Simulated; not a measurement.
# Li on Al(111): change of the work function, part 2 of 4

How does Li on the fcc site change the work function of Al(111) as the layer fills?

Plane-wave DFT, PBE, built-in PAW.

So far, work function, upper face (eV): step 2 (the clean slab) 4.02.

## (3) Adsorbate added, k-mesh 4×4×1, coverage 0.111 ML

System of this step: Li/Al(111). The cell holds 37 atoms: 36 Al and 1 Li. Its edges and angles: a = 8.591 Å, b = 8.591 Å, c = 26.918 Å, α = 90.0°, β = 90.0°, γ = 60.0°. Vacuum lies along c.

The clean slab as it ended is repeated in the plane and the adsorbate is set on one face; the cell's size fixes the coverage, and the k-mesh shrinks with it to keep the sampling density about even. Adsorbate and upper layers relax, since the dipole depends on the height.

Contents of input.yaml:

```yaml
crystal:
  lattice:
    - [8.5913473915, 0.0, 0.0]
    - [4.2956736957, 7.4403250937, 0.0]
    - [0.0, 0.0, 26.9181081111]
  atoms:
    - { symbol: Al, position: [0.0, 0.0, 0.3343474201] }
    - { symbol: Al, position: [0.1111111111, 0.1111111111, 0.4212134279] }
    - { symbol: Al, position: [0.2222222222, 0.2222222222, 0.5061261979] }
    - { symbol: Al, position: [0.0, 0.0, 0.5928170061] }
    - { symbol: Al, position: [0.0, 0.3333333333, 0.3343474201] }
    - { symbol: Al, position: [0.1111111111, 0.4444444444, 0.4212134279] }
    - { symbol: Al, position: [0.2222222222, 0.5555555556, 0.5061261979] }
    - { symbol: Al, position: [0.0, 0.3333333333, 0.5928170061] }
    - { symbol: Al, position: [0.0, 0.6666666667, 0.3343474201] }
    - { symbol: Al, position: [0.1111111111, 0.7777777778, 0.4212134279] }
    - { symbol: Al, position: [0.2222222222, 0.8888888889, 0.5061261979] }
    - { symbol: Al, position: [0.0, 0.6666666667, 0.5928170061] }
    - { symbol: Al, position: [0.3333333333, 0.0, 0.3343474201] }
    - { symbol: Al, position: [0.4444444444, 0.1111111111, 0.4212134279] }
    - { symbol: Al, position: [0.5555555556, 0.2222222222, 0.5061261979] }
    - { symbol: Al, position: [0.3333333333, 0.0, 0.5928170061] }
    - { symbol: Al, position: [0.3333333333, 0.3333333333, 0.3343474201] }
    - { symbol: Al, position: [0.4444444444, 0.4444444444, 0.4212134279] }
    - { symbol: Al, position: [0.5555555556, 0.5555555556, 0.5061261979] }
    - { symbol: Al, position: [0.3333333333, 0.3333333333, 0.5928170061] }
    - { symbol: Al, position: [0.3333333333, 0.6666666667, 0.3343474201] }
    - { symbol: Al, position: [0.4444444444, 0.7777777778, 0.4212134279] }
    - { symbol: Al, position: [0.5555555556, 0.8888888889, 0.5061261979] }
    - { symbol: Al, position: [0.3333333333, 0.6666666667, 0.5928170061] }
    - { symbol: Al, position: [0.6666666667, 0.0, 0.3343474201] }
    - { symbol: Al, position: [0.7777777778, 0.1111111111, 0.4212134279] }
    - { symbol: Al, position: [0.8888888889, 0.2222222222, 0.5061261979] }
    - { symbol: Al, position: [0.6666666667, 0.0, 0.5928170061] }
    - { symbol: Al, position: [0.6666666667, 0.3333333333, 0.3343474201] }
    - { symbol: Al, position: [0.7777777778, 0.4444444444, 0.4212134279] }
    - { symbol: Al, position: [0.8888888889, 0.5555555556, 0.5061261979] }
    - { symbol: Al, position: [0.6666666667, 0.3333333333, 0.5928170061] }
    - { symbol: Al, position: [0.6666666667, 0.6666666667, 0.3343474201] }
    - { symbol: Al, position: [0.7777777778, 0.7777777778, 0.4212134279] }
    - { symbol: Al, position: [0.8888888889, 0.8888888889, 0.5061261979] }
    - { symbol: Al, position: [0.6666666667, 0.6666666667, 0.5928170061] }
    - { symbol: Li, position: [0.1111111111, 0.1111111111, 0.6656525799] }
kpoints:
  mp_grid: { grid: [4, 4, 1] }
hamiltonian:
  xc: pbe
scf:
  occupations: { method: fermi_dirac, width: 0.1 }
  convergence: { dr2_threshold: 1.0e-08 }
efield:
  axis: 3
  dipole_correction: true
  ramp_position: 0.97
  ramp_width: 0.06
relax:
  f_tol: 0.02
  max_steps: 60
  constraints:
    - { sites: [0, 1, 4, 5, 8, 9, 12, 13, 16, 17, 20, 21, 24, 25, 28, 29, 32, 33] }
output:
  write_potential: true
  write_density: true
  volumetric_format: npy
```

The run is started by

```
$ dft run input.yaml --threads 2 --pin off --max-ram 4096MiB --backend cpu --events-out ev --progress --plain --runs-dir out
```

Numbers of over 12 decimals in the logs are rounded to 6 here.

Output:

```text
[...]
Crystal: 37 atoms, lattice volume = 1720.671 Å³
Basis set: ecut = 420 eV, 33587 PW (Γ), exchange–correlation on 120×120×360 points (8 copies of the dense FFT grid, shifted against one another)
Bands: 93, of which v1, the nominal top of the filled ones, is band 56 counted from 1 (55 counted from 0)
Symmetry: 6 space group operations
[...]
k-points: 4 of 16 (time reversal used)
[...]
SCF iter   1: F=—  HF=-19548.222189 eV  |F-HF|=—  |Δ(HF+E_count)|=         —  Δρ=1.27e-3  dr2=2.71e-1  ethr=1.77e-3  p=0.317 e·Å  D=3.34e-2 V/Å  ΔV_dip=-0.90 eV  dr2_dipole=4.58e-4  V_vac-E_F(+/−)=3.07/3.97 eV  ⟨swp⟩=17.8  Hψ=2480  notcnv=0  defer=8
[...]
SCF iter   8: F=-19548.215992 eV  HF=-19548.215992 eV  |F-HF|=1.20e-8  |Δ(HF+E_count)|=   6.66e-8  Δρ=2.32e-7  dr2=2.74e-9  ethr=9.01e-12  p=0.347 e·Å  D=3.65e-2 V/Å  ΔV_dip=-0.98 eV  dr2_dipole=1.85e-11  V_vac-E_F(+/−)=3.09/4.07 eV  ⟨swp⟩=10.8  Hψ=2351  notcnv=0
SCF 1 converged in 8 iterations: F = -19548.215992 eV  dr2 = 2.74e-9
[...]
relax step   1: F+E_penalty+E_count = -19548.21599159 eV  Δ(F+E_penalty+E_count) = +0.000e0 eV  max|allowed force component| = 8.002e-1 eV/Å  Δτ_max = 0.0000 Å  (8 SCF iters, accepted)
[...]
SCF iter   8: F=-19548.316522 eV  HF=-19548.316522 eV  |F-HF|=9.42e-9  |Δ(HF+E_count)|=   6.91e-8  Δρ=2.25e-7  dr2=2.27e-9  ethr=9.01e-12  p=0.416 e·Å  D=4.38e-2 V/Å  ΔV_dip=-1.18 eV  dr2_dipole=2.31e-10  V_vac-E_F(+/−)=2.90/4.08 eV  ⟨swp⟩=11.0  Hψ=2367  notcnv=0
SCF 2 converged in 8 iterations: F = -19548.316522 eV  dr2 = 2.27e-9
relax step   2: F+E_penalty+E_count = -19548.31652197 eV  Δ(F+E_penalty+E_count) = -1.005e-1 eV  max|allowed force component| = 2.786e-2 eV/Å  Δτ_max = 0.2000 Å  (8 SCF iters, accepted)
SCF iter   1: F=—  HF=-19548.320041 eV  |F-HF|=—  |Δ(HF+E_count)|=         —  Δρ=2.85e-4  dr2=1.15e-2  ethr=1.43e-4  p=0.416 e·Å  D=4.38e-2 V/Å  ΔV_dip=-1.18 eV  dr2_dipole=1.91e-4  V_vac-E_F(+/−)=2.90/4.08 eV  ⟨swp⟩=2.0  Hψ=748  notcnv=0  defer=16
[...]
SCF iter   7: F=-19548.318925 eV  HF=-19548.318925 eV  |F-HF|=5.95e-9  |Δ(HF+E_count)|=   4.84e-8  Δρ=1.64e-7  dr2=1.96e-9  ethr=9.01e-12  p=0.421 e·Å  D=4.42e-2 V/Å  ΔV_dip=-1.19 eV  dr2_dipole=2.55e-10  V_vac-E_F(+/−)=2.89/4.08 eV  ⟨swp⟩=11.2  Hψ=2437  notcnv=0
SCF 3 converged in 7 iterations: F = -19548.318925 eV  dr2 = 1.96e-9
relax step   3: F+E_penalty+E_count = -19548.31892467 eV  Δ(F+E_penalty+E_count) = -2.403e-3 eV  max|allowed force component| = 5.366e-3 eV/Å  Δτ_max = 0.0317 Å  (7 SCF iters, accepted)
NSCF: frozen V_eff on 4 k-points
the search or the solves at the SCF's close seem to have found levels that the self-consistency loop had missed (the run counts 1). By its estimate they hold under 1e-12 electrons; where the run keeps them, the occupations were computed again with them
WARN: The output density's exchange-correlation potential varies sharply where the density is thin. Do not read a vacuum level from v_tot or v_xc, or from such a field of the output density. On a cell that repeats whose density bears no net charge and no dipole along the vacuum's axis use v_es (v_loc + v_h of the components); under efield.dipole_correction with no amplitude use v_es + v_field, which holds any externa [...]
SCF converged after 7 iterations
Free energy (F): -19548.318925 eV
[...]
Internal energy: -19547.762707 eV  (E = F + TS)
E sigma→0 (E₀):  -19548.040816 eV
Entropy (-TS):   -0.556218 eV (-15.033 meV/atom)
Fermi energy:    0.547454 eV
Dipole field:    D = 0.044249 V/Å  (p = 0.420768 e·Å, saw-weighted, corrected)
Work function:   Φ+ = 2.8913 eV   Φ− = 4.0825 eV
[...]
--- Forces (eV/Å), atoms counted from 1 ---
  atom   1  Al     0.00955029     0.00551386    -0.03080580
  atom   2  Al     0.00000000     0.00000000     0.02999304
  atom   3  Al    -0.00221575    -0.00127926     0.00519868
  atom   4  Al     0.00202624     0.00116985     0.00536645
  atom   5  Al     0.00000000    -0.01102773    -0.03080580
  atom   6  Al     0.00111490    -0.02753733     0.01826892
  atom   7  Al    -0.00005157     0.00002977     0.00457269
  atom   8  Al     0.00000000    -0.00233970     0.00536645
  atom   9  Al     0.00297701    -0.00171878    -0.00742386
  atom  10  Al     0.02440548     0.01280313     0.01826892
  atom  11  Al    -0.00000000     0.00255853     0.00519868
  atom  12  Al    -0.00133375     0.00077004    -0.00390455
  atom  13  Al    -0.00955029     0.00551386    -0.03080580
  atom  14  Al    -0.02329058     0.01473420     0.01826892
  atom  15  Al     0.00000000    -0.00005954     0.00457269
  atom  16  Al    -0.00202624     0.00116985     0.00536645
  atom  17  Al    -0.00363508    -0.00209871    -0.01730235
  atom  18  Al     0.00000000     0.00000000     0.00357318
  atom  19  Al     0.00005157     0.00002977     0.00457269
  atom  20  Al    -0.00031430    -0.00018146    -0.00005875
  atom  21  Al    -0.00000000     0.00419742    -0.01730235
  atom  22  Al    -0.02440548     0.01280313     0.01826892
  atom  23  Al    -0.00215371     0.00124345     0.00043777
  atom  24  Al    -0.00000000     0.00036292    -0.00005875
  atom  25  Al    -0.00000000     0.00343755    -0.00742386
  atom  26  Al     0.02329058     0.01473420     0.01826892
  atom  27  Al     0.00221575    -0.00127926     0.00519868
  atom  28  Al     0.00000000    -0.00154009    -0.00390455
  atom  29  Al     0.00363508    -0.00209871    -0.01730235
  atom  30  Al    -0.00111490    -0.02753733     0.01826892
  atom  31  Al     0.00000000    -0.00248689     0.00043777
  atom  32  Al     0.00031430    -0.00018146    -0.00005875
  atom  33  Al    -0.00297701    -0.00171878    -0.00742386
  atom  34  Al     0.00000000     0.00000000    -0.01008038
  atom  35  Al     0.00215371     0.00124345     0.00043777
  atom  36  Al     0.00133375     0.00077004    -0.00390455
  atom  37  Li    -0.00000000    -0.00000000    -0.00134388
  max |Σ_I F_I| component: 3.64e-6 eV/Å
--- Band table (eV) ---
  k-point 0: bands = [... 52 lower, -0.0423, 0.1416, 0.1416, 0.1601, 0.1855, 0.1875, 0.1875, 0.8763, ... 33 higher]
  k-point 1: bands = [... 52 lower, 0.2276, 0.2426, 0.3413, 0.3455, 0.3675, 0.4797, 0.4920, 1.0367, ... 33 higher]
  k-point 2: bands = [... 52 lower, 0.4740, 0.6028, 0.6577, 0.7423, 0.8011, 0.8113, 0.8211, 1.3642, ... 33 higher]
  k-point 3: bands = [... 52 lower, 0.3924, 0.6082, 0.6414, 0.7975, 0.8466, 0.9055, 0.9578, 1.0626, ... 33 higher]
--- Relaxed structure (3 steps of the walk, 3 accepted, 0 SCFs on fresh bases) ---
  F+E_penalty+E_count = -19548.31892467 eV   max|allowed force component| = 5.366e-3 eV/Å
  atoms:
    - { symbol: Al, position: [1.111111328069972e-11, 1.1111113280699722e-11, 0.334347] }
    - { symbol: Al, position: [0.111111, 0.111111, 0.421213] }
    - { symbol: Al, position: [0.222197, 0.222197, 0.506972] }
    - { symbol: Al, position: [-0.00222852, -0.00222852, 0.593220] }
    - { symbol: Al, position: [1.1111139786024182e-11, 0.333333, 0.334347] }
    - { symbol: Al, position: [0.111111, 0.444444, 0.421213] }
    - { symbol: Al, position: [0.222543, 0.555395, 0.506528] }
    - { symbol: Al, position: [-0.00222852, 0.337790, 0.593220] }
    - { symbol: Al, position: [-2.2222168549745902e-11, 0.666667, 0.334347] }
    - { symbol: Al, position: [0.111111, 0.777778, 0.421213] }
    - { symbol: Al, position: [0.222197, 0.888939, 0.506972] }
    - { symbol: Al, position: [0.000329601, 0.666502, 0.593177] }
    - { symbol: Al, position: [0.333333, 1.1111113280699722e-11, 0.334347] }
    - { symbol: Al, position: [0.444444, 0.111111, 0.421213] }
    - { symbol: Al, position: [0.555395, 0.222543, 0.506528] }
    - { symbol: Al, position: [0.337790, -0.00222852, 0.593220] }
    - { symbol: Al, position: [0.333333, 0.333333, 0.334347] }
    - { symbol: Al, position: [0.444444, 0.444444, 0.421213] }
    - { symbol: Al, position: [0.555395, 0.555395, 0.506528] }
    - { symbol: Al, position: [0.333168, 0.333168, 0.594302] }
    - { symbol: Al, position: [0.333333, 0.666667, 0.334347] }
    - { symbol: Al, position: [0.444444, 0.777778, 0.421213] }
    - { symbol: Al, position: [0.555793, 0.888770, 0.506344] }
    - { symbol: Al, position: [0.333168, 0.666997, 0.594302] }
    - { symbol: Al, position: [0.666667, -2.2222204306928902e-11, 0.334347] }
    - { symbol: Al, position: [0.777778, 0.111111, 0.421213] }
    - { symbol: Al, position: [0.888939, 0.222197, 0.506972] }
    - { symbol: Al, position: [0.666502, 0.000329601, 0.593177] }
    - { symbol: Al, position: [0.666667, 0.333333, 0.334347] }
    - { symbol: Al, position: [0.777778, 0.444444, 0.421213] }
    - { symbol: Al, position: [0.888770, 0.555793, 0.506344] }
    - { symbol: Al, position: [0.666997, 0.333168, 0.594302] }
    - { symbol: Al, position: [0.666667, 0.666667, 0.334347] }
    - { symbol: Al, position: [0.777778, 0.777778, 0.421213] }
    - { symbol: Al, position: [0.888770, 0.888770, 0.506344] }
    - { symbol: Al, position: [0.666502, 0.666502, 0.593177] }
    - { symbol: Li, position: [0.111111, 0.111111, 0.674260] }
```

Wall time 94 s (2 threads of Intel Xeon Platinum 8259CL at 2.50GHz (Skylake/Cascade Lake), shared host); peak memory 2.1 GiB.

The steps of the relaxation:

```
step  energy less that of the first step (eV)  largest force component (eV/Å)
   1                                   0.0000                          0.8002
   2                                  -0.1005                          0.0279
   3                                  -0.1029                          0.0054
```

Forces are held to the 6 operations that the run works with; a distortion that breaks them can't arise in this run.

The atoms that moved most (Å):

```
atom      dx      dy     dz  length
Li37   0.000   0.000  0.232   0.232
Al32   0.002  -0.001  0.040   0.040
Al24   0.000   0.002  0.040   0.040
Al20  -0.002  -0.001  0.040   0.040
Al16   0.029  -0.017  0.011   0.035
 Al8   0.000   0.033  0.011   0.035
 Al4  -0.029  -0.017  0.011   0.035
Al27   0.000   0.000  0.023   0.023
```

The relaxed structure:

```xyz
37
Lattice="8.5913 0.0000 0.0000 4.2957 7.4403 0.0000 0.0000 0.0000 26.9181" Properties=species:S:1:pos:R:3
Al    0.0000    0.0000    9.0000
Al    1.4319    0.8267   11.3383
Al    2.8635    1.6532   13.6467
Al   -0.0287   -0.0166   15.9684
Al    1.4319    2.4801    9.0000
Al    2.8638    3.3068   11.3383
Al    4.2977    4.1323   13.6348
Al    1.4319    2.5133   15.9684
Al    2.8638    4.9602    9.0000
Al    4.2957    5.7869   11.3383
Al    5.7276    6.6140   13.6467
Al    2.8659    4.9590   15.9672
Al    2.8638    0.0000    9.0000
Al    4.2957    0.8267   11.3383
Al    5.7276    1.6558   13.6348
Al    2.8925   -0.0166   15.9684
Al    4.2957    2.4801    9.0000
Al    5.7276    3.3068   11.3383
Al    7.1574    4.1323   13.6348
Al    4.2935    2.4789   15.9975
Al    5.7276    4.9602    9.0000
Al    7.1595    5.7869   11.3383
Al    8.5929    6.6127   13.6298
Al    5.7276    4.9627   15.9975
Al    5.7276    0.0000    9.0000
Al    7.1595    0.8267   11.3383
Al    8.5917    1.6532   13.6467
Al    5.7276    0.0025   15.9672
Al    7.1595    2.4801    9.0000
Al    8.5913    3.3068   11.3383
Al   10.0232    4.1353   13.6298
Al    7.1616    2.4789   15.9975
Al    8.5913    4.9602    9.0000
Al   10.0232    5.7869   11.3383
Al   11.4536    6.6127   13.6298
Al    8.5892    4.9590   15.9672
Li    1.4319    0.8267   18.1498
```

Numbers from this step:

```
energy at zero smearing        : -19548.0408 eV
work function, upper face      : 2.891 eV
work function, lower face      : 4.082 eV
dipole along the normal        : 0.4208 e·Å
step between the vacuum levels : -1.191 eV
```

Running mean over 2.338 Å of the planar mean; the ramp of the sawtooth is left out. Table of electron's electrostatic potential energy less the Fermi level by z:

```
z (Å)  electron's electrostatic potential energy less the Fermi level (eV)
  3.5                                                                 4.08
  4.0                                                                 4.08
  4.5                                                                 4.08
  5.0                                                                 4.07
  5.5                                                                 4.05
  6.0                                                                 3.98
  6.5                                                                 3.75
  7.0                                                                 2.97
  7.5                                                                 1.04
  8.0                                                                -1.33
  8.5                                                                -3.45
  9.0                                                                -4.38
  9.5                                                                -4.54
 10.0                                                                -4.56
 10.5                                                                -4.58
 11.0                                                                -4.59
 11.5                                                                -4.62
 12.0                                                                -4.71
 12.5                                                                -4.74
 13.0                                                                -4.71
 13.5                                                                -4.61
 14.0                                                                -4.58
 14.5                                                                -4.57
 15.0                                                                -4.55
 15.5                                                                -4.53
 16.0                                                                -4.37
 16.5                                                                -3.47
 17.0                                                                -1.59
 17.5                                                                0.459
 18.0                                                                 2.04
 18.5                                                                 2.55
 19.0                                                                 2.65
 19.5                                                                 2.77
 20.0                                                                 2.85
 20.5                                                                 2.87
 21.0                                                                 2.88
 21.5                                                                 2.89
 22.0                                                                 2.89
 22.5                                                                 2.89
 23.0                                                                 2.89
 23.5                                                                 2.89
```

The relaxation took 3 steps and lowered the energy by 0.10 eV; the largest force on the free atoms ends at 0.0054 eV/Å.

The covered face has 2.89 eV, -1.13 eV against the clean one; the bare back face has moved by +0.06 eV, a measure of how thin the slab is.

[end of part 2 of 4]

[Logs are printed without paths, hosts, clocks, repeated set-up lines and the standing remarks that a program may print on its own settings, such as how far it seeks lower states.]

[Hosts, paths, dates, database ids (printed as entryN), source tags and the programs' standing remarks are cut or masked in the printed files.]

[Maps of the electrostatic potential energy from the program leave out the sawtooth potential of an applied field or a dipole correction, so their vacuum need not be flat; planar profiles and work functions include it.]
